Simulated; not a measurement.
**Cr2CF2 MXene monolayer in a perpendicular field**

Wanted: the out-of-plane response of the Cr2CF2 MXene monolayer. A positive field points along +c.

Calculated with an electronic-structure code; plane-wave DFT, PBE+U-D3(BJ), built-in PAW.

Most raw output is cut from this account.

In doubt: warnings of the run leave room for a lower electronic state, so energies may not be the lowest and differences between runs may mislead.

## (1) The structure

The cell holds 5 atoms: 2 F, 2 Cr and 1 C. Its edges and angles: a = 2.836 Å, b = 2.836 Å, c = 38.632 Å, α = 90.0°, β = 90.0°, γ = 120.0°. Vacuum lies along c.

## (2) Relaxation

The starting cell is a guess, so the in-plane lattice and the atoms are relaxed first, with the slab cut off from its images along the normal.

Input file input.yaml:

```yaml
crystal:
  lattice:
    - [2.835976, 0.0, 0.0]
    - [-1.417988, 2.4560272605, 0.0]
    - [0.0, 0.0, 38.6318907799]
  atoms:
    - { symbol: F, position: [0.3333333333, 0.6666666667, 0.4504050837] }
    - { symbol: Cr, position: [0.6666666667, 0.3333333333, 0.4710342789], spin: 2.0 }
    - { symbol: C, position: [0.0, 0.0, 0.5] }
    - { symbol: Cr, position: [0.3333333333, 0.6666666667, 0.5289657211], spin: 2.0 }
    - { symbol: F, position: [0.6666666667, 0.3333333333, 0.5495949163] }
  periodic: [true, true, false]
magnetization:
  spin_polarized: true
kpoints:
  mp_grid: { grid: [12, 12, 1] }
hamiltonian:
  xc: pbe
  dispersion: d3bj
  hubbard: { sites: [{ species: Cr, l: d, u_eff: 2.0 }] }
scf:
  occupations: { method: fermi_dirac, width: 0.05 }
  convergence: { dr2_threshold: 1.0e-09 }
relax:
  f_tol: 0.004
  max_steps: 90
  cell: {}
output:
  write_potential: true
  write_density: true
  volumetric_format: npy
```

The run is started by

```bash
$ dft run input.yaml --threads 2 --pin off --max-ram 3072MiB --backend cpu --events-out ev --progress --plain --runs-dir out
```

The job ended after 2.7 min (2 threads of AMD EPYC 7B13 (Zen 3), shared host; peak memory 0.89 GiB; 4.8 min of CPU time).

The steps of the relaxation:

```tsv
step	energy less that of the first step (eV)	largest force component (eV/Å)	volume (Å³)
1	0.0000	6.7471	269.08
2	-2.5891	3.5354	286.33
3	-3.5280	0.8054	292.60
4	-3.6983	0.2039	297.87
5	-3.7228	0.1195	305.32
6	-3.7236	0.0140	306.21
7	-3.7237	0.0028	306.16
8*	-3.7957	0.0018	306.16
9	-3.8008	0.0030	310.43
10	-3.8002	0.0006	311.80
11*	-3.8044	0.0009	311.80
11*	-3.8044	0.0009	311.80
```

Relaxation steps marked * repeat the geometry before them on a plane-wave basis chosen anew for their cell, so energy and pressure can jump there.

Forces are held to the 12 operations that the run works with; a distortion that breaks them can't arise in this run.

```tsv
cell as run	before	after	change
a (Å)	2.836	3.053	+7.6 %
b (Å)	2.836	3.053	+7.6 %
```

The atoms that moved most (Å, along periodic axes as changes of fractional coordinates times the final cell, across vacuum about the mean position):

```tsv
atom	dx	dy	dz	length
F1	0.000	0.000	-0.392	0.392
F5	0.000	0.000	0.392	0.392
Cr4	0.000	0.000	0.044	0.044
Cr2	0.000	0.000	-0.044	0.044
```

Final coordinates:

```cif
data_structure
_symmetry_space_group_name_H-M 'P 1'
_symmetry_Int_Tables_number 1
_cell_length_a 3.0528
_cell_length_b 3.0528
_cell_length_c 38.6319
_cell_angle_alpha 90.000
_cell_angle_beta 90.000
_cell_angle_gamma 120.000
_cell_volume 311.80
loop_
_atom_site_label
_atom_site_type_symbol
_atom_site_fract_x
_atom_site_fract_y
_atom_site_fract_z
_atom_site_occupancy
F1 F 0.33333 0.66667 0.44025 1
Cr2 Cr 0.66667 0.33333 0.46990 1
C3 C 0.00000 0.00000 0.50000 1
Cr4 Cr 0.33333 0.66667 0.53010 1
F5 F 0.66667 0.33333 0.55975 1
```

Numbers from this step:

| Item | Value |
| --- | --- |
| energy at zero smearing | -8621.4920 eV |
| total moment | 6.000 μB |
| site moments | 0.02958, 2.643, -0.2771, 2.643, 0.02958 μB |

Site moment by atom:

```tsv
atom	site moment (μB)
F1	0.03
Cr2	2.64
C3	-0.28
Cr4	2.64
F5	0.03
```

The lattice constant a goes from 2.836 to 3.053 Å.

## (3) Atoms held, field 0

A sawtooth potential applies the field, turning back in the middle of the vacuum. With the dipole correction the typed value is the field outside the slab. The induced dipole is small, so the SCF threshold is tight.

The cell differs from the one that the last finished run ended in (c 38.632 → 22.617 Å).

Input file input.yaml:

```yaml
crystal:
  lattice:
    - [3.0528144865, 0.0, 0.0]
    - [-1.5264072433, 2.6438148984, 0.0]
    - [0.0, 0.0, 22.6166815019]
  atoms:
    - { symbol: F, position: [0.3333333333, 0.6666666667, 0.3979363639], spin: 0.03 }
    - { symbol: Cr, position: [0.6666666667, 0.3333333333, 0.4485851405], spin: 2.64 }
    - { symbol: C, position: [0.0, 0.0, 0.5], spin: -0.28 }
    - { symbol: Cr, position: [0.3333333333, 0.6666666667, 0.5514148595], spin: 2.64 }
    - { symbol: F, position: [0.6666666667, 0.3333333333, 0.6020636361], spin: 0.03 }
magnetization:
  spin_polarized: true
kpoints:
  mp_grid: { grid: [18, 18, 1] }
  band_path:
    path: [[0, 0, 0], [0.5, 0, 0], [0.33333333, 0.33333333, 0], [0, 0, 0]]
    npoints: 16
hamiltonian:
  xc: pbe
  dispersion: d3bj
  hubbard: { sites: [{ species: Cr, l: d, u_eff: 2.0 }] }
scf:
  occupations: { method: fermi_dirac, width: 0.02585 }
  convergence: { dr2_threshold: 1.0e-10 }
efield:
  axis: 3
  dipole_correction: true
  ramp_position: 0.97
  ramp_width: 0.06
  amplitude: 0
output:
  dos: { projected: true, e_range: [-6, 5] }
  bader: true
  write_potential: true
  write_density: true
  volumetric_format: npy
  elf: true
```

Elapsed: 66 s, on 2 threads; peak memory 0.82 GiB; 2.1 min of CPU time.

Numbers from this step:

```yaml
energy_at_zero_smearing: -8621.4936 eV
site_moments: 0.02942, 2.641, -0.2733, 2.641, 0.02942 μB
dipole_along_the_normal: -7.74e-7 e·Å
gap_along_the_path: 0.0823 eV
ionisation_energy_upper_face: 5.501 eV
electron_affinity_upper_face: 5.419 eV
gap_the_smaller_of_path_and_mesh: 0.08223 eV
```

Running mean over a fixed 2.7 Å (it still follows the layers) of the planar mean; the ramp of the sawtooth is left out. Table of electron's electrostatic potential energy less the Fermi level by z:

z (Å), electron's electrostatic potential energy less the Fermi level (eV) and a bar from the least value:
```
      3.0       5.48 ##############################
      3.5       5.48 ##############################
      4.0       5.48 ##############################
      4.5       5.48 ##############################
      5.0       5.48 ##############################
      5.5       5.48 ##############################
      6.0       5.48 ##############################
      6.5       5.46 ##############################
      7.0       5.32 ##############################
      7.5       4.24 ############################
      8.0       2.09 #######################
      8.5      -0.56 ##################
      9.0      -3.73 ############
      9.5      -6.44 ######
     10.0      -8.44 ##
     10.5      -9.13 #
     11.0      -9.55 
     11.5      -9.64 
     12.0      -9.20 #
     12.5      -8.72 ##
     13.0      -6.98 #####
     13.5      -4.44 ##########
     14.0      -1.28 #################
     14.5       1.52 ######################
     15.0       3.79 ###########################
     15.5       5.20 #############################
     16.0       5.44 ##############################
     16.5       5.47 ##############################
     17.0       5.48 ##############################
     17.5       5.48 ##############################
     18.0       5.48 ##############################
     18.5       5.48 ##############################
     19.0       5.48 ##############################
     19.5       5.48 ##############################
```

The density of states has structure finer than the step of the table below, so its rows give means over 0.25 eV, whole bins alone (the curve runs from -6 to 2.05 eV). Peaks (eV: height): total -5.970: 13.7, -5.860: 24.6, -3.740: 8.99, -2.550: 9.43, -1.670: 8.26, -1.120: 7.62, -0.490: 6.16; up -5.970: 4.53, -4.760: 5.61, -3.740: 8.08, -3.460: 4.04, -1.670: 7.75, -1.120: 7.62, -0.490: 6.16; down -5.860: 23.3, -2.580: 8.24.

Density of states against energy, zero at the Fermi level of the run, which the smearing sets inside the gap; means over each step; values in states/eV a cell:

```tsv
energy (eV)	total	up	down
-5.75	7.34	0.642	6.70
-5.50	0.375	0	0.375
-5.25	0	0	0
-5.00	0	0	0
-4.75	2.31	2.31	0
-4.50	1.19	1.19	0
-4.25	0.876	0.865	0.0107
-4.00	1.90	0.904	0.992
-3.75	5.06	3.91	1.14
-3.50	2.50	1.95	0.552
-3.25	1.33	0.771	0.558
-3.00	1.70	1.12	0.582
-2.75	2.88	1.56	1.31
-2.50	4.85	1.18	3.66
-2.25	1.99	0.976	1.02
-2.00	1.99	0.956	1.03
-1.75	4.65	4.04	0.615
-1.50	2.66	2.33	0.322
-1.25	3.85	3.85	0
-1.00	2.67	2.67	0
-0.75	1.20	1.20	0
-0.50	2.35	2.35	0
-0.25	1.48	1.48	0
0.00	0.619	0.619	0
0.25	1.62	1.62	0
0.50	1.48	1.48	0
0.75	1.00	0.655	0.349
1.00	1.02	0.448	0.573
1.25	0.993	0.337	0.656
1.50	1.04	0.262	0.779
1.75	1.98	0.916	1.07
```

Projected DOS per atom over height of the atomic layer and energy from the Fermi level. Layers: F Cr C Cr F from below.

Ten even steps from '0' (0.00 states/eV) to '9' (3.86 states/eV), each cell a mean:
```
02020
01010
01010
01010
01010
01010
01110
01010
03130
03030
04140
01110
02520
01110
01110
02320
01210
00000
01110
00000
00000
90009
```
Columns: height of the atomic layer (Å) from 9 to 13.6; rows upwards: energy from the Fermi level (eV) from -5.96 to 2.05.

Projected DOS per atom, spin up over height of the atomic layer and energy from the Fermi level. Layers: F Cr C Cr F from below.

Ten even steps from '0' (0.00 states/eV) to '9' (1.59 states/eV), each cell a mean:
```
02220
00000
00000
01010
03030
02020
04240
03130
07270
07170
09090
02020
03030
03030
02020
15451
02220
01110
12321
00000
00000
30003
```
Columns: height of the atomic layer (Å) from 9 to 13.6; rows upwards: energy from the Fermi level (eV) from -5.96 to 2.05.

Projected DOS per atom, spin down over height of the atomic layer and energy from the Fermi level. Layers: F Cr C Cr F from below.

Ten even steps from '0' (0.00 states/eV) to '9' (3.33 states/eV), each cell a mean:
```
01010
01010
00000
00000
00000
00000
00000
00000
00000
00000
00100
00100
01510
00100
00100
00100
00100
00000
00000
00000
00000
90009
```
Columns: height of the atomic layer (Å) from 9 to 13.6; rows upwards: energy from the Fermi level (eV) from -5.96 to 2.05.

Deep bands are left out, so band numbers here count from the lowest band kept and differ from the log's. The electronic bands at the labelled points (eV, zero at the Fermi level of the run, which the smearing sets inside the gap; # counts the bands kept):

```tsv
point	up #14	up #15	up #16	up #17	down #8	down #9	down #10	down #11
Γ	-1.34	-0.02	0.06	0.06	-1.44	-1.44	2.01	2.01
halfway	-0.98	-0.46	0.25	1.24	-2.52	-1.84	1.30	2.56
M	-1.40	-0.15	0.46	1.72	-2.56	-2.09	0.68	2.81
halfway	-1.14	-0.36	0.78	1.81	-2.80	-2.60	1.41	2.79
K	-0.88	-0.78	1.58	1.58	-3.63	-2.64	2.42	2.58
halfway	-0.85	-0.47	0.20	1.63	-2.57	-2.22	1.81	1.96
Γ	-1.34	-0.02	0.06	0.06	-1.44	-1.44	2.01	2.01
```

Spin density in the ca plane at fractional y = 0.333, with atoms of Cr and F within 0.2 Å of it.

Ten even steps from '0' (0.0 e/Å³) to '9' (4.1 e/Å³), each cell a mean:
```
00000000000000000000000010000000000000000000
00000000000000000000001452000000000000000000
00000000000000000000002794100000000000000000
00000000000000000000001341000000000000000000
00000000000000000000000010000000000000000000
00000000000000000000000000000000000000000000
00000000000000000000000000000000000000000000
00000000000000000000000000000000000000000000
```
Columns run along c (16.0 Å, from fractional 0.07 to 0.78 of the cell), rows up along a (3.1 Å). Atoms in or near the plane, at fractional coordinates: Cr at (0.45, 0.67), F at (0.60, 0.67).

ELF of down spins in the ca plane at fractional y = 0.333, with atoms of Cr and F within 0.2 Å of it. It is the smooth field of the valence electrons, not physical close to the nuclei.

Ten even steps from '0' (0.00) to '9' (0.94), each cell a mean:
```
00000000000000001201331354103677520000000000
00000000000000000006995111026878741000000000
00000000000000000018997101027758852000000000
00000000000000000006995122016888741000000000
00000000000000012211221454102677420000000000
00000000000000024542025775100122100000000000
00000000000000135652137885210000000000000000
00000000000000024541015775100132100000000000
```
Columns run along c (16.0 Å, from fractional 0.12 to 0.83 of the cell), rows up along a (3.1 Å). Atoms in or near the plane, at fractional coordinates: Cr at (0.45, 0.67), F at (0.60, 0.67).

ELF in the ca plane at fractional y = 0.333, with atoms of Cr and F within 0.2 Å of it. It is the smooth field of the valence electrons, not physical close to the nuclei.

Ten even steps from '0' (0.00) to '9' (0.91), each cell a mean:
```
00000000000000001101442343102677520000000000
00000000000000000026985111016888841000000000
00000000000000000038997211027758852000000000
00000000000000000015884121115888741000000000
00000000000000001211332343112576420000000000
00000000000000024541124674221111000000000000
00000000000000135652126775222000000000000000
00000000000000023431114664211122100000000000
```
Columns run along c (16.0 Å, from fractional 0.12 to 0.83 of the cell), rows up along a (3.1 Å). Atoms in or near the plane, at fractional coordinates: Cr at (0.45, 0.67), F at (0.60, 0.67).

The gap is 0.08 eV, with the valence edge 5.50 eV and the conduction edge 5.42 eV under the upper vacuum level.

## (4) Single point, field 0.1 V/Å

Edit input.yaml of step 3 so:

```diff
@@ -28,8 +28,6 @@
   dipole_correction: true
-  ramp_position: 0.97
-  ramp_width: 0.06
-  amplitude: 0
+  ramp_position: 0.9235
+  ramp_width: 0.153
+  amplitude: 0.1
 output:
-  dos: { projected: true, e_range: [-6, 5] }
-  bader: true
   write_potential: true
@@ -37,2 +35 @@
   volumetric_format: npy
-  elf: true
```

Run time: 47 s. Hardware: 2 threads; peak memory 0.82 GiB; 90 s of CPU time.

The dipole is 0.0222 e·Å, and the gap 0.082 eV.

## (5) Atoms held, field -0.1 V/Å

Edit input.yaml of step 4 so:

```diff
@@ -30,3 +30,3 @@
   ramp_width: 0.153
-  amplitude: 0.1
+  amplitude: -0.1
 output:
```

Elapsed: 47 s, on 2 threads; peak memory 0.82 GiB.

The dipole is -0.0222 e·Å, and the gap 0.082 eV.

## (6) Single point, field 0.5 V/Å

Edit input.yaml of step 5 so:

```diff
@@ -28,5 +28,5 @@
   dipole_correction: true
-  ramp_position: 0.9235
-  ramp_width: 0.153
-  amplitude: -0.1
+  ramp_position: 0.8513
+  ramp_width: 0.2974
+  amplitude: 0.5
 output:
```

Elapsed: 47 s, on 2 threads; peak memory 0.82 GiB.

The dipole is 0.111 e·Å, and the gap 0.087 eV.

## (7) Single point, field -0.3 V/Å

Edit input.yaml of step 6 so:

```diff
@@ -28,6 +28,8 @@
   dipole_correction: true
-  ramp_position: 0.8513
-  ramp_width: 0.2974
-  amplitude: 0.5
+  ramp_position: 0.9203
+  ramp_width: 0.1593
+  amplitude: -0.3
 output:
+  dos: { projected: true, e_range: [-6, 5] }
+  bader: true
   write_potential: true
@@ -35 +37,2 @@
   volumetric_format: npy
+  elf: true
```

Run time: 63 s. Hardware: 2 threads; peak memory 0.82 GiB; 2 min of CPU time.

The dipole is -0.0665 e·Å, and the gap 0.084 eV.

## (8) Response, atoms held

This step: plane-wave DFT, PBE+U-D3(BJ), built-in PAW; response to a field along the normal, atoms held.

The dipoles give the slope, and the difference of two potentials shows where the field is screened.

Numbers from this step:

```
equivalent conductor thickness p/(ε₀AE) : 4.970 Å
distance between the outer atoms        : 4.617 Å
```

Dipole of the cell against applied field:

```tsv
applied field (V/Å)	dipole of the cell (e·Å)
-0.300	-0.0665
-0.100	-0.0222
0.000	-7.7e-7
0.100	0.0222
0.500	0.111
```

The total moment stays at 6 μB for applied field from -0.3 to 0.5 V/Å.

[end of part 1 of 2]

[Logs are printed without paths, hosts, clocks, repeated set-up lines and the standing remarks that a program may print on its own settings, such as how far it seeks lower states.]

[Hosts, paths, dates, database ids (printed as entryN), source tags and the programs' standing remarks are cut or masked in the printed files.]

[Maps of the electrostatic potential energy from the program leave out the sawtooth potential of an applied field or a dipole correction, so their vacuum need not be flat; planar profiles and work functions include it.]
